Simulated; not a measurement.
**SnO (model cell, started as wurtzite): following an unstable mode**

Wanted: the energy along a soft mode of SnO (model cell, started as wurtzite) and the structure at the end.

Program: an electronic-structure code. Level of theory: DFT PBEsol, scalar-relativistic, plane waves, PAW. Results are calculated unless marked as measured.

The structure was built from a prototype and need not be the compound's stable phase.

## Step 1: The starting structure

Symmetry: P6_3mc, No. 186, hexagonal system. The conventional cell has a = 4.087 Å, b = 4.087 Å, c = 5.390 Å, α = 90.00°, β = 90.00°, γ = 120.00°. Sn has 4 O at 2.20 to 2.41 Å nearest. Nearest to O lie 4 Sn at 2.20 to 2.41 Å. Farther neighbours and most contacts between anions are not listed.

## Step 2: Response at finite wavevector

The cell comes from relaxations at this level that are not shown. Stability and thermal properties need the whole zone. Linear response on a 3×3×2 q mesh gives force constants as far as a supercell of that size would, and the tensors from the zone-centre run are typed in so that the long-range dipole term is interpolated apart.

input.yaml

```yaml
crystal:
  lattice:
    - [4.0871304594, 3.0745e-06, 0.0]
    - [-2.0435678923, 3.5395572692, 0.0]
    - [0.0, 0.0, 5.3898076816]
  atoms:
    - { symbol: Sn, position: [0.3333333333, 0.6666666667, -0.0163155363] }
    - { symbol: Sn, position: [0.6666666667, 0.3333333333, 0.4836844637] }
    - { symbol: O, position: [0.3333333333, 0.6666666667, 0.3913155363] }
    - { symbol: O, position: [0.6666666667, 0.3333333333, 0.8913155363] }
kpoints:
  mp_grid: { grid: [9, 9, 4] }
hamiltonian:
  xc: pbesol
scf:
  occupations: { method: fixed }
output:
  eigenvalues: true
phonons:
  method: dfpt
  qmesh: [3, 3, 2]
  temperatures: { t_max: 1000, t_step: 50 }
  qpath:
    path:
      - [[0.0, 0.0, 0.0], [0.5, 0.0, 0.0], [0.33333333, 0.33333333, 0.0], [0.0, 0.0, 0.0], [0.0, 0.0, 0.5], [0.5, 0.0, 0.5], [0.33333333, 0.33333333, 0.5], [0.0, 0.0, 0.5]]
      - [[0.5, 0.0, 0.5], [0.5, 0.0, 0.0]]
      - [[0.33333333, 0.33333333, 0.5], [0.33333333, 0.33333333, 0.0]]
    npoints: 10
  non_analytic_term:
    high_frequency_dielectric_tensor: [[11.383, 0.0, 0.0], [0.0, 11.383, 0.0], [0.0, 0.0, 11.5037]]
    born_effective_charges:
      - { species: Sn, tensor: [[2.3925, 0.0, 0.0], [0.0, 2.3925, 0.0], [0.0, 0.0, 3.1914]] }
      - { species: Sn, tensor: [[2.3925, 0.0, 0.0], [0.0, 2.3925, 0.0], [0.0, 0.0, 3.1914]] }
      - { species: O, tensor: [[-2.3925, 0.0, 0.0], [0.0, -2.3925, 0.0], [0.0, 0.0, -3.1914]] }
      - { species: O, tensor: [[-2.3925, 0.0, 0.0], [0.0, -2.3925, 0.0], [0.0, 0.0, -3.1914]] }
    source: "zone-centre run at this cell"
```

Launch:

```
$ dft run input.yaml --threads 4 --pin off --max-ram 7168MiB --backend cpu --events-out ev --progress --plain --runs-dir out
```

Numbers of over 12 decimals in the logs are rounded to 6 here.

Log:

```text
Warning: phonons: the dynamical matrix that this run interpolates holds no multipole term above the dipole-dipole one, and a site of this crystal is no centre of inversion, so its interpolated transverse optical and acoustic branches and sound speeds can stay off near Gamma, and the density of states and the thermodynamics with them. What a run solves at a wave vector of phonons.qpoints, Gamma apart, where the deck admits one, is free of this, and under fd what a larger phonons.supercell samples
Engine: dft, aarch64-unknown-linux-gnu
Pseudopotentials: kind: paw
Pseudopotential: Sn, paw, valence charge 14, recommended cutoff 420 eV (normal), Sn.paw
Pseudopotential: O, paw, valence charge 6, recommended cutoff 420 eV (normal), O.paw
Functional definition: PBEsol
  exchange = pbesol_x
  correlation = pbesol_c
Crystal: 4 atoms, lattice volume = 77.972 Å³
Basis set: ecut = 420 eV, 1555 PW (Γ), exchange–correlation on 60×60×80 points (8 copies of the dense FFT grid, shifted against one another)
Bands: 24, of which v1, the nominal top of the filled ones, is band 20 counted from 1 (19 counted from 0)
Symmetry: 12 space group operations
k-points: 36 of 324 (time reversal used)
Non-local potential: Sn, projectors of the file, l = 0: 2, l = 1: 2, l = 2: 2, l = 3: 2
Non-local potential: O, projectors of the file, l = 0: 2, l = 1: 2, l = 2: 1
PAW form: soft (Blöchl's): semilocal exchange-correlation on the pseudo side does not see the compensation charge
PAW frozen core: Sn, regenerated for the run's functional, and the local potential with it (the file was generated under x = pbe(κ = 0.804, μ = 0.219515), c = pbe(β = 0.066725))
PAW frozen core: O, regenerated for the run's functional, and the local potential with it (the file was generated under x = pbe(κ = 0.804, μ = 0.219515), c = pbe(β = 0.066725))
PAW one-centre angular grid: Sn, 590 points (default); XC on 64 Gauss nodes
PAW one-centre angular grid: O, 110 points (default); XC on 64 Gauss nodes
Initial density: superposition of atomic densities (neutral atoms: chi_scale 0, normalization atom), corrected by the library's trained network
Initial wavefunctions: pseudopotential atomic-orbital guess
Functional: x = pbesol(κ = 0.804, μ = 0.123457), c = pbesol(β = 0.046)
SCF iter   1: F=—  HF=-13019.702978 eV  |F-HF|=—  |Δ(HF+E_count)|=         —  Δρ=2.15e-2  dr2=3.60e-1  ethr=1.77e-3  ⟨swp⟩=5.0  Hψ=3394  notcnv=0  defer=69
preconditioner: auto → Resta (q_TF=auto, 2.441 Å⁻¹)  ε∞=3.4  [insulator: Δε(μ)=1.103 eV  Ē_g=17.092 eV  n_scr=22 (ndim 8)  ℏωp=26.6 eV  f_vac=0.057  ε∞_Penn≈3.4]
SCF iter   2: F=—  HF=-13019.655994 eV  |F-HF|=—  |Δ(HF+E_count)|=   4.70e-2  Δρ=1.36e-2  dr2=1.16e-1  ethr=9.00e-4  ⟨swp⟩=2.0  Hψ=1552  notcnv=0  defer=66
SCF iter   3: F=—  HF=-13019.632164 eV  |F-HF|=—  |Δ(HF+E_count)|=   2.38e-2  Δρ=1.77e-3  dr2=1.28e-3  ethr=2.91e-4  ⟨swp⟩=2.0  Hψ=1141  notcnv=0  defer=69
SCF iter   4: F=—  HF=-13019.632205 eV  |F-HF|=—  |Δ(HF+E_count)|=   4.14e-5  Δρ=4.41e-4  dr2=2.01e-4  ethr=3.21e-6  ⟨swp⟩=2.1  Hψ=1618  notcnv=0  defer=70
SCF iter   5: F=—  HF=-13019.632186 eV  |F-HF|=—  |Δ(HF+E_count)|=   1.92e-5  Δρ=1.66e-4  dr2=2.06e-5  ethr=5.04e-7  ⟨swp⟩=2.0  Hψ=1584  notcnv=0  defer=67
SCF iter   6: F=—  HF=-13019.632180 eV  |F-HF|=—  |Δ(HF+E_count)|=   6.17e-6  Δρ=4.63e-5  dr2=2.10e-6  ethr=5.16e-8  ⟨swp⟩=2.0  Hψ=1560  notcnv=0
SCF iter   7: F=—  HF=-13019.632183 eV  |F-HF|=—  |Δ(HF+E_count)|=   2.93e-6  Δρ=1.28e-5  dr2=1.71e-7  ethr=5.24e-9  ⟨swp⟩=2.2  Hψ=1087  notcnv=0
SCF iter   8: F=—  HF=-13019.632183 eV  |F-HF|=—  |Δ(HF+E_count)|=   1.76e-9  Δρ=3.63e-6  dr2=1.32e-8  ethr=4.27e-10  ⟨swp⟩=3.0  Hψ=1634  notcnv=0
SCF iter   9: F=—  HF=-13019.632183 eV  |F-HF|=—  |Δ(HF+E_count)|=   2.20e-9  Δρ=3.88e-7  dr2=1.10e-10  ethr=3.30e-11  ⟨swp⟩=3.0  Hψ=1589  notcnv=0
SCF iter  10: F=-13019.632183 eV  HF=-13019.632183 eV  |F-HF|=1.82e-12  |Δ(HF+E_count)|=  8.00e-11  Δρ=6.03e-8  dr2=2.67e-12  ethr=1.00e-12  ⟨swp⟩=7.8  Hψ=5050  notcnv=0
SCF 1 converged in 10 iterations: F = -13019.632183 eV  dr2 = 2.67e-12
  greatest PAW one-centre occupation: 0.993 electrons in one spin orbital (limit 2), on the Sn atom at site 1 (counted from 0), in its partial waves of l = 2
NSCF: frozen V_eff on 36 k-points
NSCF: frozen V_eff on 163 k-points
DFPT response loops at q = (0, 0, 0) (fractional): preconditioner auto → Resta (q_TF=auto, 2.441 Å⁻¹)  ε∞=7.3 (no band partly filled); β = 1.00, the filter's whole step (`scf.mixing.beta` (0.50) is not read by the response loops at its default; to damp them type it under 1.00, their step now; it binds the ground state too); Broyden in place of MSR1
NSCF: frozen V_eff on 326 k-points
DFPT response loops at q = (0, 0, -0.5) (fractional): mixed as the last ones told, above
NSCF: frozen V_eff on 648 k-points
DFPT response loops at q = (0, 0.333333, 0) (fractional): mixed as the last ones told, above
NSCF: frozen V_eff on 648 k-points
DFPT response loops at q = (0, 0.333333, -0.5) (fractional): mixed as the last ones told, above
NSCF: frozen V_eff on 648 k-points
DFPT response loops at q = (0.333333, 0.333333, 0) (fractional): mixed as the last ones told, above
NSCF: frozen V_eff on 648 k-points
DFPT response loops at q = (0.333333, 0.333333, -0.5) (fractional): mixed as the last ones told, above
SCF converged after 10 iterations
Free energy (F): -13019.632183 eV
Harris-Foulkes:  -13019.632183 eV  (|F-HF|=1.82e-12)
Internal energy: -13019.632183 eV  (E = F + TS)
E sigma→0 (E₀):  -13019.632183 eV
Fermi energy:    8.443769 eV
--- Per-component energies (eV) ---
  E_band       = -231.655293
  E_kinetic    = 717.627438
  E_local      = -2671.002805  (includes V_loc(G=0)·N_el)
  E_nonlocal   = 34.403753
  E_hartree    = 1418.278628
  E_xc         = -905.341485
  E_vxc        = -381.427071  (∫ρ·V_xc dr)
  E_paw        = -8426.457870  (= ΣΔE_a)
  E_vpaw       = -767.818550  (= ΣTr[D̂ρ^β])
  E_aug_tail   = 0.004638  (compensation charges beyond the density's cutoff)
  E_ewald      = -3187.784735
  E_core_change = 0.640255  (= ΣΔE_core)
  E_smearing   = -0.000000  (= −TS)
  E_closure    = 0.000000  (closes the sum)
  Σ components = -13019.632183   (vs F -13019.632183, Δ=0.00e0)
--- Band table (eV; the first three rows and the last of 36) ---
  k-point 0: bands = [... 16 lower, 4.9177, 4.9548, 4.9548, 5.3138, 11.6651, 12.0545, 12.0545, 12.9614]
  k-point 1: bands = [... 16 lower, 4.8395, 4.8395, 5.5388, 5.8087, 11.3794, 12.0474, 12.0474, 12.6824]
  k-point 2: bands = [... 16 lower, 4.5459, 4.5459, 6.2620, 6.2620, 11.7097, 11.7097, 12.2322, 12.2322]
  k-point 35: bands = [... 16 lower, 4.7384, 4.7384, 8.4438, 8.4438, 9.7071, 9.7071, 10.8656, 10.8656]
--- Phonons (Γ-DFPT): 4 representative perturbations + reference (Σ response iterations 13) ---
  ASR residual: 1.455e-5 → 0.000e0 eV/Å²; symmetrization residual: 6.528e-6 eV/Å²
  ASR residual per site (eV/Å²): 1.45e-5 1.45e-5 1.23e-5 1.23e-5
  Γ frequencies (cm⁻¹): 0.00 0.00 0.00 40.48 40.48 102.97 102.97 123.93 203.96 203.96 249.23 270.67
--- Phonons (arbitrary-q DFPT): 6 irreducible q on the 3×3×2 mesh ---
  q = [0.0000, 0.0000, 0.0000] (star 1, of the zone-centre solve; hermiticity 7.66e-7, symmetrization 3.83e-7): -0.00 0.00 0.00 40.48 40.48 102.97 102.97 123.93 203.96 203.96 249.23 270.67
  q = [0.0000, 0.0000, -0.5000] (star 1, 4 solved perturbations in 412 linear systems a pass and spin channel, the states on 163 of 324 k-point pairs; hermiticity 1.10e-6, symmetrization 1.33e-6): 35.72 35.72 35.72 35.72 96.79 96.79 161.46 161.46 161.46 161.46 354.74 354.74
  q = [0.0000, 0.3333, 0.0000] (star 6, 12 solved perturbations in 3312 linear systems a pass and spin channel, the states on 324 of 324 k-point pairs; hermiticity 2.28e-6, symmetrization 1.55e-6): -203.56 -138.88 -44.34 39.48 95.29 103.39 116.79 128.29 147.58 225.35 244.29 264.80
  q = [0.0000, 0.3333, -0.5000] (star 6, 12 solved perturbations in 3312 linear systems a pass and spin channel, the states on 324 of 324 k-point pairs; hermiticity 1.81e-6, symmetrization 3.35e-6): -135.52 -135.52 63.13 63.13 97.09 97.09 130.49 130.49 160.28 160.28 337.60 337.60
  q = [0.3333, 0.3333, 0.0000] (star 2, 4 solved perturbations in 782 linear systems a pass and spin channel, the states on 324 of 324 k-point pairs; hermiticity 1.37e-6, symmetrization 9.10e-7): -286.64 -158.60 -38.61 -38.61 81.33 114.10 119.81 119.81 188.65 188.65 261.52 261.52
  q = [0.3333, 0.3333, -0.5000] (star 2, 4 solved perturbations in 782 linear systems a pass and spin channel, the states on 324 of 324 k-point pairs; hermiticity 1.49e-6, symmetrization 5.85e-7): -231.12 -231.12 65.74 65.74 99.26 99.26 140.29 140.29 204.12 204.12 332.63 332.63
  sum rule: each row above includes the acoustic sum rule's correction from the zone centre's row sums; it moved no ω² by more than (0.46 cm⁻¹)²
  mesh force constants: q→R imaginary residual 0.00e0; ASR residual 1.455e-5 → 0.000e0 eV/Å²; symmetrization residual 7.105e-15 eV/Å²
  interpolated dispersion: 94 rows × 12 modes
  density of states and harmonic sums: on the 18×18×12 q-mesh, interpolated from the force constants of a 3×3×2 supercell (with the dipole–dipole term of supplied tensors)
  largest difference from the sums on the solved wave vectors: F 5.38e-2 eV, S 6.79e-5 and C_V 1.67e-5 eV/K
  zero-point energy: 0.092269 eV/cell   skipped modes (ω ≤ 0): 587, of them read as no rigid motion or as one in doubt: 584 (2.336e0 modes/cell left out, lowest -286.64 cm⁻¹)   left out of the sums: 1.95e-1 of the cell's modes: C_V's classical limit lies that fraction below 3 k_B per atom; for a crystal, a wire or a layer, F and S can be off by more, and a phonons.interpolated_qmesh denser along its periods is the remedy for the sampling
```

The job ended after 6.4 min (4 threads of Arm Neoverse V2, shared host; peak memory 1.8 GiB; 25 min of CPU time).

A gap read on the k-mesh alone can miss the band edges.

This step gave:

* gap on the k-mesh: 1.135 eV
* volume per atom: 19.49 Å³
* sum-rule residual before enforcement: 1.45e-5 eV/Å²
* lowest frequency on the path: -286.6 cm⁻¹
* point group: 6mm
* highest frequency on the path or at a solved wavevector: 390.5 cm⁻¹
* highest optical mode at the zone centre (no LO-TO term): 270.7 cm⁻¹
* lowest optical zone-centre mode: 40.48 cm⁻¹
* lowest mode on the q mesh (acoustic modes at Γ apart): -286.6 cm⁻¹

Frequencies (cm⁻¹) solved at each irreducible wavevector; negative means imaginary. Frequencies by wavevector, by row:

```
q in reciprocal lattice units  star  mode 1  mode 2  mode 3  mode 4  mode 10  mode 11  mode 12
                        0 0 0     1       0       0       0    40.5      204    249.2    270.7
                     0 0 -0.5     1    35.7    35.7    35.7    35.7    161.5    354.7    354.7
                   0 0.3333 0     6  -203.6  -138.9   -44.3    39.5    225.3    244.3    264.8
                0 0.3333 -0.5     6  -135.5  -135.5    63.1    63.1    160.3    337.6    337.6
              0.3333 0.3333 0     2  -286.6  -158.6   -38.6   -38.6    188.7    261.5    261.5
           0.3333 0.3333 -0.5     2  -231.1  -231.1    65.7    65.7    204.1    332.6    332.6
```

Interpolated from a 3×3×2 q mesh, with the LO-TO term (at Γ the limit along the path; where Γ stands inside the path, tables give the limit on arrival). Phonon branches along the path, in cm⁻¹:

```
    point  branch 1  branch 2  branch 3  branch 4  branch 9  branch 10  branch 11  branch 12
        Γ         0         0         0        40       204        249        271        294
  halfway      -163      -105       -24        31       156        234        252        269
        M      -238      -165       -72        48       150        218        244        259
  halfway      -267      -125      -117        44       161        216        252        260
        K      -287      -159       -39       -39       189        189        262        262
  halfway      -190      -117       -20        34       149        240        244        266
        Γ         0         0         0        40       204        249        271        294
  halfway        20        20        42        42       193        193        290        386
        A        36        36        36        36       162        162        355        355
  halfway       -90       -90        55        55       161        161        341        341
        L      -174      -174        72        72       163        163        336        336
  halfway      -207      -207        68        68       187        187        334        334
        H      -231      -231        66        66       204        204        333        333
  halfway      -126      -126        60        60       169        169        339        339
        A        36        36        36        36       162        162        355        355
jump to L      -174      -174        72        72       163        163        336        336
  halfway      -222      -109       -91        66       156        196        295        297
        M      -238      -165       -72        48       150        218        244        259
jump to H      -231      -231        66        66       204        204        333        333
  halfway      -272      -183        64        64       200        200        294        294
        K      -287      -159       -39       -39       189        189        262        262
```

Symmetry leaves 6 wavevectors to solve. The lowest mode among them, the acoustic zeros apart, lies at q = (0.333, 0.333, 0) and is imaginary, 286.6i cm⁻¹, so the energy falls along it.

## Step 3: The mode frozen in, largest atomic shift 0 Å

The mode followed lies at q = (0.333, 0.333, 0) with frequency 286.6i cm⁻¹, the softest among the wavevectors solved. At small amplitude the distorted cell has space group no. 185 by a symmetry search on the positions. The undistorted cell that holds it gives the zero of energy on the same k mesh.

System of this step: SnO (model cell, started as wurtzite). Symmetry: P6_3mc, No. 186, hexagonal system. The conventional cell has a = 4.087 Å, b = 4.087 Å, c = 5.390 Å, α = 90.00°, β = 90.00°, γ = 120.00°. Nearest to Sn lie 4 O at 2.20 to 2.41 Å. Nearest to O lie 4 Sn at 2.20 to 2.41 Å. Farther neighbours and most contacts between anions are not listed.

input.yaml

```yaml
crystal:
  lattice:
    - [0.0, 0.0, 5.3898076816]
    - [6.1306930265, 3.5395634182, 0.0]
    - [-5.3252e-06, 7.0791176129, 0.0]
  atoms:
    - { symbol: Sn, position: [0.9836844637, 1.0, 0.3333333333] }
    - { symbol: Sn, position: [0.9836844637, 0.3333333333, 0.6666666667] }
    - { symbol: Sn, position: [0.9836844637, 0.6666666667, 1.0] }
    - { symbol: Sn, position: [0.4836844637, 0.3333333333, 1.0] }
    - { symbol: Sn, position: [0.4836844637, 0.6666666667, 0.3333333333] }
    - { symbol: Sn, position: [0.4836844637, 0.0, 0.6666666667] }
    - { symbol: O, position: [0.3913155363, 1.0, 0.3333333333] }
    - { symbol: O, position: [0.3913155363, 0.3333333333, 0.6666666667] }
    - { symbol: O, position: [0.3913155363, 0.6666666667, 1.0] }
    - { symbol: O, position: [0.8913155363, 0.3333333333, 1.0] }
    - { symbol: O, position: [0.8913155363, 0.6666666667, 0.3333333333] }
    - { symbol: O, position: [0.8913155363, 0.0, 0.6666666667] }
kpoints:
  mp_grid: { grid: [6, 6, 6] }
hamiltonian:
  xc: pbesol
scf:
  occupations: { method: gaussian, width: 0.02 }
output:
  forces: true
  stress: true
  eigenvalues: true
```

Log:

```text
[...]
Crystal: 12 atoms, lattice volume = 233.917 Å³
Basis set: ecut = 420 eV, 4585 PW (Γ), exchange–correlation on 80×96×96 points (8 copies of the dense FFT grid, shifted against one another)
Bands: 72, of which v1, the nominal top of the filled ones, is band 60 counted from 1 (59 counted from 0)
Symmetry: 36 space group operations
[...]
k-point 0: bands = [... 56 lower, 8.0341, 8.0341, 8.0341, 8.0341, 10.6581, 10.6581, 11.4664, 11.4664, ... 5 higher]
  k-point 1: bands = [... 56 lower, 7.6366, 7.6686, 8.0956, 8.1276, 10.2369, 10.4101, 11.2941, 11.3033, ... 5 higher]
  k-point 2: bands = [... 56 lower, 7.0357, 7.2235, 7.7734, 7.8634, 9.8099, 10.2437, 10.8931, 11.1180, ... 5 higher]
  k-point 27: bands = [... 56 lower, 7.2982, 7.2982, 7.2982, 7.2982, 9.8364, 9.8364, 9.8364, 9.8364, ... 5 higher]
[key lines of the parts left out:]
SCF converged after 8 iterations
Free energy (F): -39058.887196 eV
Fermi energy:    8.963287 eV
P = ⅓ Tr σ = 0.0425 GPa (0.425 kbar)
```

Wall time 8.7 s (4 threads); peak memory 0.89 GiB.

Numbers from this step:

```
pressure                         : 0.04252 GPa
gap on the k-mesh                : 1.037 eV
energy from the undistorted cell : 0 meV/atom
```

At this level the gap is 1.04 eV on the k-mesh of the self-consistent run, which can miss the band edges.

## Step 4: The mode frozen in, largest atomic shift 0.32 Å

The atoms are moved along the unstable eigenvector, the largest shift by 0.32 Å, with the cell fixed.

input.yaml

```yaml
crystal:
  lattice:
    - [0.0, 0.0, 5.3898076816]
    - [6.1306930265, 3.5395634182, 0.0]
    - [-5.3252e-06, 7.0791176129, 0.0]
  atoms:
    - { symbol: Sn, position: [0.9836844616, 0.999163411, 0.3333333357] }
    - { symbol: Sn, position: [0.9836844616, 0.333333331, 0.6675032556] }
    - { symbol: Sn, position: [0.9836844679, 0.6675032276, 0.9991634087] }
    - { symbol: Sn, position: [0.4836844616, 0.3333333357, 0.999163411] }
    - { symbol: Sn, position: [0.4836844616, 0.6675032556, 0.333333331] }
    - { symbol: Sn, position: [0.4836844679, -0.0008365609, 0.667503258] }
    - { symbol: O, position: [0.3913156603, 0.9547967316, 0.3333342586] }
    - { symbol: O, position: [0.3913156603, 0.333332408, 0.7118699351] }
    - { symbol: O, position: [0.3913152882, 0.7118692206, 0.9547958063] }
    - { symbol: O, position: [0.8913156603, 0.3333342586, 0.9547967316] }
    - { symbol: O, position: [0.8913156603, 0.7118699351, 0.333332408] }
    - { symbol: O, position: [0.8913152882, -0.0452025539, 0.7118708604] }
kpoints:
  mp_grid: { grid: [6, 6, 6] }
hamiltonian:
  xc: pbesol
scf:
  occupations: { method: gaussian, width: 0.02 }
output:
  forces: true
  stress: true
  eigenvalues: true
```

Log:

```text
[...]
k-point 0: bands = [... 56 lower, 7.5847, 7.5847, 7.8939, 7.8939, 10.0579, 10.6948, 11.2506, 11.2506, ... 5 higher]
  k-point 1: bands = [... 56 lower, 7.2756, 7.3471, 7.9375, 7.9584, 9.8359, 10.5929, 10.9165, 11.2276, ... 5 higher]
  k-point 2: bands = [... 56 lower, 6.6676, 6.9993, 7.8095, 7.8479, 9.6307, 10.5030, 10.5681, 11.0574, ... 5 higher]
  k-point 27: bands = [... 56 lower, 7.0493, 7.0493, 7.0493, 7.0493, 9.7761, 9.7761, 9.7761, 9.7761, ... 5 higher]
[key lines of the parts left out:]
SCF converged after 8 iterations
Free energy (F): -39059.769349 eV
Fermi energy:    8.751038 eV
P = ⅓ Tr σ = 1.1849 GPa (11.849 kbar)
```

Run time: 8.5 s. Hardware: 4 threads; peak memory 0.9 GiB.

This step gave:

| Item | Value |
| --- | --- |
| pressure | 1.185 GPa |
| gap on the k-mesh | 1.478 eV |
| energy from the undistorted cell | -73.51 meV/atom |

The energy, extrapolated to zero smearing, is -73.51 meV/atom against the undistorted cell.

The run ends at a pressure of 1.18 GPa, with forces up to 0.75 eV/Å.

[end of part 1 of 2]

[Logs are printed without paths, hosts, clocks, repeated set-up lines and the standing remarks that a program may print on its own settings, such as how far it seeks lower states.]

[Hosts, paths, dates, database ids (printed as entryN), source tags and the programs' standing remarks are cut or masked in the printed files.]
